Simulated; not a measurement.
# InH (model cell, started as NiAs type): phonon inputs changed

Which inputs matter for the phonons of InH (model cell, started as NiAs type), and which break the run?

Main program and level: unnamed code; DFT PBEsol, scalar-relativistic, plane waves, PAW.

Most raw output is cut from this account.

The structure was built from a prototype and need not be the compound's stable phase.

## 1. Starting point

Symmetry: P6_3/mmc, No. 194, hexagonal system. The conventional cell has a = 3.326 Å, b = 3.326 Å, c = 6.241 Å, α = 90.00°, β = 90.00°, γ = 120.00°. In has 6 H at 2.47 Å nearest. Nearest to H lie 6 In at 2.47 Å. Farther neighbours are not listed.

## 2. Modes at Γ

The cell comes from relaxations at this level that are not shown. The zone centre comes first: it holds the modes that light can see, as far as symmetry allows. No field response is asked, since the mesh shows no gap.

input.yaml

```yaml
crystal:
  lattice:
    - [3.325888386, -2.5922e-06, 0.0]
    - [-1.6629419481, 2.8803051285, 0.0]
    - [0.0, 0.0, 6.2413504719]
  atoms:
    - { symbol: In, position: [0.0, 0.0, 0.0] }
    - { symbol: In, position: [0.0, 0.0, 0.5] }
    - { symbol: H, position: [0.3333333333, 0.6666666667, 0.25] }
    - { symbol: H, position: [0.6666666667, 0.3333333333, 0.75] }
kpoints:
  mp_grid: { grid: [12, 12, 6] }
hamiltonian:
  xc: pbesol
scf:
  occupations: { method: methfessel_paxton, width: 0.15 }
output:
  eigenvalues: true
phonons:
  method: dfpt
```

The run is started by

```
dft run input.yaml --threads 4 --pin off --max-ram 7168MiB --backend cpu --events-out ev --progress --plain --runs-dir out
```

Run time: 38 s. Hardware: 4 threads of Arm Neoverse V1, shared host; peak memory 1.1 GiB.

This step gave:

```yaml
volume_per_atom: 14.95 Å³
gap_on_the_k_mesh: 0 eV
sum_rule_residual_before_enforcement: 3.09e-5 eV/Å²
point_group: 6/mmm
highest_optical_mode_at_the_zone_centre_no_lo_to_term: 131.9 cm⁻¹
lowest_optical_zone_centre_mode: -556.8 cm⁻¹
```

Patterns of degenerate modes are one choice out of their space. Modes at Γ, with each element's share of the kinetic energy (negative means imaginary):

| mode | frequency (cm⁻¹) | symmetry | In % | H % |
| --- | --- | --- | --- | --- |
| 1 | -556.8 | B1g | 0 | 100 |
| 2 | -336.9 | A2u | 1 | 99 |
| 3 | -327.9 | E1u | 1 | 99 |
| 4 | -327.9 | E1u | 1 | 99 |
| 5 | -228.3 | E2g | 0 | 100 |
| 6 | -228.3 | E2g | 0 | 100 |
| 7 | -42.3 | E2u | 100 | 0 |
| 8 | -42.3 | E2u | 100 | 0 |
| 9 | 0.0 | acoustic | 99 | 1 |
| 10 | 0.0 | acoustic | 99 | 1 |
| 11 | 0.0 | acoustic | 99 | 1 |
| 12 | 131.9 | B2u | 100 | 0 |

Displacements in mode 1 (-556.8 cm⁻¹), the largest set to 1:
```
In1  0.00  0.00  0.00
In2  0.00  0.00  0.00
H3   0.00  0.00  1.00
H4   0.00  0.00 -1.00
```

Displacements in mode 6 (-228.3 cm⁻¹), the largest set to 1:
```
In1  0.00  0.00  0.00
In2  0.00  0.00  0.00
H3   0.01  1.00  0.00
H4  -0.01 -1.00  0.00
```

Before it was imposed, the acoustic sum rule was missed by 3.1e-5 eV/Å². Small misses are needed for a sound result but don't prove that mesh and cutoff are converged. The lowest optical mode is imaginary, 556.8i cm⁻¹, so the energy falls along it.

## 3. The dispersion

The mesh has a single point along some directions, so zone-edge points there are not solved. Linear response on a 3×3×1 q mesh gives force constants as far as a supercell of that size would.

Edit input.yaml of step 2 so:

```diff
@@ -20 +20,9 @@
   method: dfpt
+  qmesh: [3, 3, 1]
+  temperatures: { t_max: 1000, t_step: 50 }
+  qpath:
+    path:
+      - [[0.0, 0.0, 0.0], [0.5, 0.0, 0.0], [0.33333333, 0.33333333, 0.0], [0.0, 0.0, 0.0], [0.0, 0.0, 0.5], [0.5, 0.0, 0.5], [0.33333333, 0.33333333, 0.5], [0.0, 0.0, 0.5]]
+      - [[0.5, 0.0, 0.5], [0.5, 0.0, 0.0]]
+      - [[0.33333333, 0.33333333, 0.5], [0.33333333, 0.33333333, 0.0]]
+    npoints: 10
```

Wall time 3.7 min (4 threads); peak memory 2.4 GiB.

This step gave:

```yaml
sum_rule_residual_before_enforcement: 6.19e-5 eV/Å²
lowest_mode_on_the_q_mesh_acoustic_modes_at_gamma_apart: -684.6 cm⁻¹
highest_frequency_at_a_solved_wavevector_no_lo_to_term_at_gamma: 131.9 cm⁻¹
```

Frequencies (cm⁻¹) solved at each irreducible wavevector; negative means imaginary. Frequencies by wavevector, by row:

| q in reciprocal lattice units | star | mode 1 | mode 2 | mode 3 | mode 4 | mode 10 | mode 11 | mode 12 |
| --- | --- | --- | --- | --- | --- | --- | --- | --- |
| 0 0 0 | 1 | -556.8 | -336.9 | -327.9 | -327.9 | 0 | 0 | 131.9 |
| 0 0.3333 0 | 6 | -684.6 | -571 | -484.6 | -350.4 | 80.5 | 99.4 | 123.1 |
| 0.3333 0.3333 0 | 2 | -600.7 | -533.5 | -461.9 | -461.9 | 91 | 91 | 116.8 |

Symmetry leaves 3 wavevectors to solve. The lowest mode among them, the acoustic zeros apart, lies at q = (0, 0.333, 0) and is imaginary, 684.6i cm⁻¹, so the energy falls along it.

## 4. Test: fixed occupations

The change under test: fixed occupations. Fixed occupations suit insulators. Against the base run the input also has a 2×2×1 q mesh and a cap on SCF iterations.

Edit input.yaml of step 3 so:

```diff
@@ -15,3 +15,4 @@
 scf:
-  occupations: { method: methfessel_paxton, width: 0.15 }
+  occupations: { method: fixed }
+  max_iter: 50
 output:
@@ -20,3 +21,3 @@
   method: dfpt
-  qmesh: [3, 3, 1]
+  qmesh: [2, 2, 1]
   temperatures: { t_max: 1000, t_step: 50 }
```

Run time: 35 s. Hardware: 4 threads; peak memory 1.2 GiB.

The run ended with an error after its SCF cycle had converged; no result of it is taken.

The fault put into the input: fixed occupations on a metal.

## 5. Test: a typed displacement of 0.01 Å

The change under test: a typed displacement of 0.01 Å. A short step drowns in force noise and a long one picks up anharmonic terms. Against the base run the input also has finite displacements, to which this key belongs, in place of linear response, in the unit cell.

input.yaml, the sections that differ from step 4:

```yaml
scf:
  occupations: { method: methfessel_paxton, width: 0.15 }
phonons:
  method: fd
  supercell: [1, 1, 1]
  amplitude: 0.01
# crystal, kpoints, hamiltonian, output: as in step 4
```

Wall time 18 s (4 threads); peak memory 0.6 GiB.

Numbers from this step:

* sum-rule residual before enforcement: 8.64e-5 eV/Å²

Patterns of degenerate modes are one choice out of their space. Modes at Γ, with each element's share of the kinetic energy (negative means imaginary):

| mode | frequency (cm⁻¹) | symmetry | In % | H % |
| --- | --- | --- | --- | --- |
| 1 | -556.8 | B1g | 0 | 100 |
| 2 | -336.8 | A2u | 1 | 99 |
| 3 | -327.9 | E1u | 1 | 99 |
| 4 | -327.9 | E1u | 1 | 99 |
| 5 | -228.0 | E2g | 0 | 100 |
| 6 | -228.0 | E2g | 0 | 100 |
| 7 | -42.3 | E2u | 100 | 0 |
| 8 | -42.3 | E2u | 100 | 0 |
| 9 | 0.0 | acoustic | 99 | 1 |
| 10 | 0.0 | acoustic | 99 | 1 |
| 11 | 0.0 | acoustic | 99 | 1 |
| 12 | 131.9 | B2u | 100 | 0 |

With finite displacements and a typed displacement of 0.01 Å in place of linear response, the modes at Γ move by up to 0.2 cm⁻¹.

## 6. Test: Gaussian smearing 0.3 eV

The change under test: Gaussian smearing 0.3 eV. Smearing changes how the states near the Fermi level or the gap screen a displacement. Against the base run the input also has a 2×2×1 q mesh.

input.yaml, the sections that differ from step 5:

```yaml
scf:
  occupations: { method: gaussian, width: 0.3 }
phonons:
  method: dfpt
  qmesh: [2, 2, 1]
  temperatures: { t_max: 1000, t_step: 50 }
  qpath:
    path:
      - [[0.0, 0.0, 0.0], [0.5, 0.0, 0.0], [0.33333333, 0.33333333, 0.0], [0.0, 0.0, 0.0], [0.0, 0.0, 0.5], [0.5, 0.0, 0.5], [0.33333333, 0.33333333, 0.5], [0.0, 0.0, 0.5]]
      - [[0.5, 0.0, 0.5], [0.5, 0.0, 0.0]]
      - [[0.33333333, 0.33333333, 0.5], [0.33333333, 0.33333333, 0.0]]
    npoints: 10
# crystal, kpoints, hamiltonian, output: as in step 5
```

Run time: 60 s. Hardware: 4 threads; peak memory 1.6 GiB.

The run was cut off at the time limit after its SCF cycle had converged; no result of it is taken.

The program's message: “Warning: RAYON”

## 7. Summary of results

* highest optical mode at the zone centre (no LO-TO term), base: 132 cm⁻¹
* lowest optical zone-centre mode, base: -557 cm⁻¹
* highest optical mode at the zone centre (no LO-TO term), a typed displacement of 0.01 Å: 132 cm⁻¹
* lowest optical zone-centre mode, a typed displacement of 0.01 Å: -557 cm⁻¹

With fixed occupations the run ended with an error: fixed occupations on a metal. With finite displacements and a typed displacement of 0.01 Å in place of linear response, the modes at Γ move by up to 0.2 cm⁻¹. With Gaussian smearing 0.3 eV the run was stopped at its time limit after 60 s, which says nothing on the setting. The base run itself has imaginary modes: it ran to its end, but the structure is not a minimum. The q mesh is too sparse to interpolate, so only the solved wavevectors are given. With no gap, or one that is small against the smearing, the frequencies hang on the k mesh and the smearing, most of all near Kohn anomalies. The starting cell was built on a prototype and not taken from a measurement, so the phase need not exist. These are harmonic frequencies at zero temperature: anharmonic shifts, linewidths and thermal expansion are left out.

[Logs are printed without paths, hosts, clocks, repeated set-up lines and the standing remarks that a program may print on its own settings, such as how far it seeks lower states.]

[Hosts, paths, dates, database ids (printed as entryN), source tags and the programs' standing remarks are cut or masked in the printed files.]
